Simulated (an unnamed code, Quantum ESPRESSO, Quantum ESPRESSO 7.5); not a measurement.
# Evanescent states of MgF2, fluorite type, lattice constant set to 4.636 Å

Aim: how fast states decay in the gap of MgF2, fluorite type, lattice constant set to 4.636 Å.

Method: plane-wave DFT, LDA, GBRV ultrasoft pseudopotentials (cross-check by the unnamed code with PAW datasets), in Quantum ESPRESSO 7.5.

The structure was built from a prototype and need not be the compound's stable phase.

### 1. The starting structure

The structure is cubic, space group Fm-3m (No. 225). The conventional cell has a = 4.636 Å, b = 4.636 Å, c = 4.636 Å, α = 90.00°, β = 90.00°, γ = 90.00°. Mg has 8 F at 2.01 Å nearest. Nearest to F lie 4 Mg at 2.01 Å. Farther neighbours and most contacts between anions are not listed.

### 2. Self-consistent run

pwcond needs a cell whose third axis lies along the current and stands perpendicular to the other two.

File scf.in:

```
&control
  prefix = 'scf'
  outdir = './out'
  pseudo_dir = './pseudo'
  calculation = 'scf'
  tprnfor = .true.
/
&system
  ibrav = 0
  nat = 6
  ntyp = 2
  ecutwfc = 40
  ecutrho = 200
  occupations = 'fixed'
  nbnd = 28
/
&electrons
  conv_thr = 1e-09
  mixing_beta = 0.6
  electron_maxstep = 120
/
ATOMIC_SPECIES
  Mg  24.3050  mg_lda_v1.4.uspp.F.UPF
  F   18.9984  f_lda_v1.4.uspp.F.UPF
CELL_PARAMETERS angstrom
  3.27814703758083 0.00000000000000 0.00000000000000
  0.00000000000000 3.27814703758083 0.00000000000000
  0.00000000000000 0.00000000000000 4.63600000000000
ATOMIC_POSITIONS crystal
  Mg  0.000000000000 0.000000000000 0.000000000000
  F   0.500000000000 0.000000000000 0.250000000000
  F   0.000000000000 0.500000000000 0.250000000000
  Mg  0.500000000000 0.500000000000 0.500000000000
  F   0.500000000000 0.000000000000 0.750000000000
  F   0.000000000000 0.500000000000 0.750000000000
K_POINTS automatic
  8 8 6 0 0 0
```

Run with:

```sh
$ OMP_NUM_THREADS=1 mpirun -n 2 pw.x -nk 2 -in scf.in > scf.out
```

The program printed:

```text
Program PWSCF v.7.5 starts
[citation notice left out]

     Parallel version (MPI & OpenMP), running on       2 processor cores
     Number of MPI processes:                 2
     Threads/MPI process:                     1

     MPI processes distributed on     1 nodes
[...]
Current dimensions of program PWSCF are:
     Max number of different atomic species (ntypx) = 10
     Max number of k-points (npk) =  40000
     Max angular momentum in pseudopotentials (lmaxx) =  4
     Found identity + ( -0.5000 -0.5000 -0.5000) symmetry
     This is a supercell, fractional translations are disabled
     Message from routine setup:
     using ibrav=0 with symmetry is DISCOURAGED, use correct ibrav instead

     K-points division:     npool     =       2
     Subspace diagonalization in iterative solution of the eigenvalue problem:
     a serial algorithm will be used

     G-vector sticks info
     --------------------
     sticks:   dense  smooth     PW     G-vecs:    dense   smooth      PW
     Sum         609     489    149                15983    11507    1999

     Using Slab Decomposition

     bravais-lattice index     =            0
     lattice parameter (alat)  =       6.1948  a.u.
     unit-cell volume          =     336.1994 (a.u.)^3
     number of atoms/cell      =            6
     number of atomic types    =            2
     number of electrons       =        48.00
     number of Kohn-Sham states=           28
     kinetic-energy cutoff     =      40.0000  Ry
     charge density cutoff     =     200.0000  Ry
     scf convergence threshold =      1.0E-09
     mixing beta               =       0.6000
     number of iterations used =            8  plain     mixing
     Exchange-correlation=  SLA  PZ   NOGX NOGC
                           (   1   1   0   0   0   0   0)

     celldm(1)=   6.194800  celldm(2)=   0.000000  celldm(3)=   0.000000
     celldm(4)=   0.000000  celldm(5)=   0.000000  celldm(6)=   0.000000

     crystal axes: (cart. coord. in units of alat)
               a(1) = (   1.000000   0.000000   0.000000 )
               a(2) = (   0.000000   1.000000   0.000000 )
               a(3) = (   0.000000   0.000000   1.414214 )

     reciprocal axes: (cart. coord. in units 2 pi/alat)
               b(1) = (  1.000000  0.000000  0.000000 )
               b(2) = (  0.000000  1.000000  0.000000 )
               b(3) = (  0.000000  0.000000  0.707107 )

     PseudoPot. # 1 for Mg read from file:
     ./pseudo/mg_lda_v1.4.uspp.F.UPF
     Pseudo is Ultrasoft, Zval = 10.0
     Generated by new atomic code, or converted to UPF format
     Using radial grid of  821 points,  7 beta functions with:
                l(1) =   0
                l(2) =   0
                l(3) =   0
                l(4) =   1
                l(5) =   1
                l(6) =   2
                l(7) =   2
     Q(r) pseudized with  8 coefficients,  rinner =    1.200   1.200   1.200
                                                       1.200   1.200

     PseudoPot. # 2 for F  read from file:
     ./pseudo/f_lda_v1.4.uspp.F.UPF
     Pseudo is Ultrasoft, Zval =  7.0
     Generated by new atomic code, or converted to UPF format
     Using radial grid of  799 points,  4 beta functions with:
                l(1) =   0
                l(2) =   0
                l(3) =   1
                l(4) =   1
     Q(r) pseudized with  8 coefficients,  rinner =    0.950   0.950   0.950

     atomic species   valence    mass     pseudopotential
     Mg               10.00    24.30500     Mg( 1.00)
     F                 7.00    18.99840     F ( 1.00)

     16 Sym. Ops., with inversion, found

   Cartesian axes

     site n.     atom                  positions (alat units)
         1        Mg     tau(   1) = (   0.0000000   0.0000000   0.0000000  )
         2        F      tau(   2) = (   0.5000000   0.0000000   0.3535534  )
         3        F      tau(   3) = (   0.0000000   0.5000000   0.3535534  )
         4        Mg     tau(   4) = (   0.5000000   0.5000000   0.7071068  )
         5        F      tau(   5) = (   0.5000000   0.0000000   1.0606602  )
         6        F      tau(   6) = (   0.0000000   0.5000000   1.0606602  )

     number of k points=    60
                       cart. coord. in units 2pi/alat
        k(    1) = (   0.0000000   0.0000000   0.0000000), wk =   0.0052083
        k(    2) = (   0.0000000   0.0000000   0.1178511), wk =   0.0104167
        k(    3) = (   0.0000000   0.0000000   0.2357023), wk =   0.0104167
        k(    4) = (   0.0000000   0.0000000  -0.3535534), wk =   0.0052083
        k(    5) = (   0.0000000   0.1250000   0.0000000), wk =   0.0208333
        k(    6) = (   0.0000000   0.1250000   0.1178511), wk =   0.0416667
        k(    7) = (   0.0000000   0.1250000   0.2357023), wk =   0.0416667
        k(    8) = (   0.0000000   0.1250000  -0.3535534), wk =   0.0208333
        k(    9) = (   0.0000000   0.2500000   0.0000000), wk =   0.0208333
        k(   10) = (   0.0000000   0.2500000   0.1178511), wk =   0.0416667
[...]
k(   60) = (  -0.5000000  -0.5000000  -0.3535534), wk =   0.0052083

     Dense  grid:    15983 G-vectors     FFT dimensions: (  27,  27,  40)

     Smooth grid:    11507 G-vectors     FFT dimensions: (  25,  25,  36)

     Estimated max dynamical RAM per process >      59.04 MB

     Estimated total dynamical RAM >     114.18 MB

     Initial potential from superposition of free atoms

     starting charge      47.3996, renormalised to      48.0000
     Starting wfcs are   26 randomized atomic wfcs +    2 random wfcs

     total cpu time spent up to now is        0.8 secs

     per-process dynamical memory:    36.7 Mb

     Self-consistent Calculation

     iteration #  1     ecut=    40.00 Ry     beta= 0.60
     Davidson diagonalization with overlap
     ethr =  1.00E-02,  avg # of iterations =  4.7

     Threshold (ethr) on eigenvalues was too large:
     Diagonalizing with lowered threshold

     Davidson diagonalization with overlap
     ethr =  8.68E-04,  avg # of iterations =  1.1

     total cpu time spent up to now is        3.2 secs

     total energy              =    -445.07726001 Ry
     estimated scf accuracy    <       0.42440257 Ry

     iteration #  2     ecut=    40.00 Ry     beta= 0.60
[...]
total energy              =    -445.19485782 Ry
     estimated scf accuracy    <       0.10279243 Ry

     iteration #  3     ecut=    40.00 Ry     beta= 0.60
[...]
total energy              =    -445.21308332 Ry
     estimated scf accuracy    <       0.00282973 Ry

     iteration #  4     ecut=    40.00 Ry     beta= 0.60
[...]
total energy              =    -445.21316272 Ry
     estimated scf accuracy    <       0.00008397 Ry

     iteration #  5     ecut=    40.00 Ry     beta= 0.60
[...]
total energy              =    -445.21317853 Ry
     estimated scf accuracy    <       0.00000475 Ry

     iteration #  6     ecut=    40.00 Ry     beta= 0.60
[...]
total energy              =    -445.21317972 Ry
     estimated scf accuracy    <       0.00000041 Ry

     iteration #  7     ecut=    40.00 Ry     beta= 0.60
[...]
total energy              =    -445.21317978 Ry
     estimated scf accuracy    <          2.0E-09 Ry

     iteration #  8     ecut=    40.00 Ry     beta= 0.60
[...]
End of self-consistent calculation

          k = 0.0000 0.0000 0.0000 (  1449 PWs)   bands (ev):

   -64.4828 -64.4784 -31.9844 -31.9421 -31.9421 -31.9267 -31.9266 -31.9266
   -16.3711 -15.0842 -14.2482 -13.3456  -0.0882   1.4897   1.4897   2.3265
     2.3265   2.3265   5.0463   5.0463   5.0463   5.4352   5.4352   5.9171
    13.4008  17.2010  19.9087  21.0084

          k = 0.0000 0.0000 0.1179 (  1437 PWs)   bands (ev):

   -64.4825 -64.4787 -31.9806 -31.9411 -31.9411 -31.9307 -31.9277 -31.9277
   -16.2951 -15.1831 -14.1936 -13.4130   0.2014   1.5402   1.5402   2.2642
     2.2642   2.5456   4.5950   5.0718   5.0718   5.4087   5.4087   5.6450
    13.7517  17.2280  19.0610  21.1506

          k = 0.0000 0.0000 0.2357 (  1426 PWs)   bands (ev):

   -64.4817 -64.4795 -31.9703 -31.9415 -31.9383 -31.9383 -31.9305 -31.9305
   -16.0814 -15.4422 -14.0408 -13.5912   1.0119   1.6821   1.6821   2.0994
     2.0994   3.1550   3.4954   4.9328   5.1414   5.1414   5.3358   5.3358
    14.6188  16.7968  18.6506  20.2106

          k = 0.0000 0.0000-0.3536 (  1426 PWs)   bands (ev):

   -64.4806 -64.4806 -31.9561 -31.9560 -31.9344 -31.9344 -31.9344 -31.9344
   -15.7729 -15.7729 -13.8223 -13.8223   1.8850   1.8850   1.8850   1.8850
     2.1882   2.1882   4.0186   4.0186   5.2379   5.2379   5.2379   5.2379
    15.7200  15.7200  19.2514  19.2514

          k = 0.0000 0.1250 0.0000 (  1437 PWs)   bands (ev):

   -64.4825 -64.4784 -31.9812 -31.9460 -31.9414 -31.9318 -31.9279 -31.9270
   -16.2855 -15.0272 -14.3207 -13.4223   0.0152   1.5078   1.5980   2.2539
     2.4035   2.4280   4.7349   4.8731   5.0754   5.2532   5.2956   5.8803
    13.7989  17.4490  20.2520  20.9608

          k = 0.0000 0.1250 0.1179 (  1432 PWs)   bands (ev):

   -64.4822 -64.4787 -31.9783 -31.9445 -31.9404 -31.9366 -31.9280 -31.9277
   -16.2112 -15.1238 -14.2664 -13.4894   0.3004   1.5621   1.6484   2.3325
     2.3664   2.4793   4.5650   4.8416   4.9005   5.2192   5.2664   5.6052
    14.1272  17.4510  19.3326  21.0518

[...]
highest occupied, lowest unoccupied level (ev):     5.9171   13.4008

!    total energy              =    -445.21317978 Ry
     estimated scf accuracy    <          3.0E-10 Ry

     The total energy is the sum of the following terms:
     one-electron contribution =    -226.25311350 Ry
     hartree contribution      =     134.43139610 Ry
     xc contribution           =     -70.50798509 Ry
     ewald contribution        =    -282.88347729 Ry

     convergence has been achieved in   8 iterations

     Forces acting on atoms (cartesian axes, Ry/au):

     atom    1 type  1   force =     0.00000000    0.00000000    0.00000000
     atom    2 type  2   force =     0.00000000    0.00000000    0.00000203
     atom    3 type  2   force =     0.00000000    0.00000000    0.00000203
     atom    4 type  1   force =     0.00000000    0.00000000    0.00000000
     atom    5 type  2   force =     0.00000000    0.00000000   -0.00000203
     atom    6 type  2   force =     0.00000000    0.00000000   -0.00000203

     Total force =     0.000004     Total SCF correction =     0.000001
     SCF correction compared to forces is large: reduce conv_thr to get better values

[...]
=------------------------------------------------------------------------------=
   JOB DONE.
=------------------------------------------------------------------------------=
```

Run time: 13 s. Hardware: 2 MPI ranks of Arm Neoverse V2, shared host; peak memory 0.19 GiB; 26 s of CPU time.

This step gave:

- free energy: -6057.4339 eV
- valence top, on the run's zero: 5.917 eV
- conduction bottom, on the run's zero: 13.40 eV
- gap by band count: 7.484 eV

The run needed 8 iterations to bring the estimated error under 1e-09 Ry.

(Part 1 of 4 ends here.)

[Logs are printed without paths, hosts, clocks, repeated set-up lines and the standing remarks that a program may print on its own settings, such as how far it seeks lower states.]

[Hosts, paths, dates, database ids (printed as entryN), source tags and the programs' standing remarks are cut or masked in the printed files.]

[Maps of the electrostatic potential energy from the unnamed code leave out the sawtooth potential of an applied field or a dipole correction, so their vacuum need not be flat; planar profiles and work functions include it.]
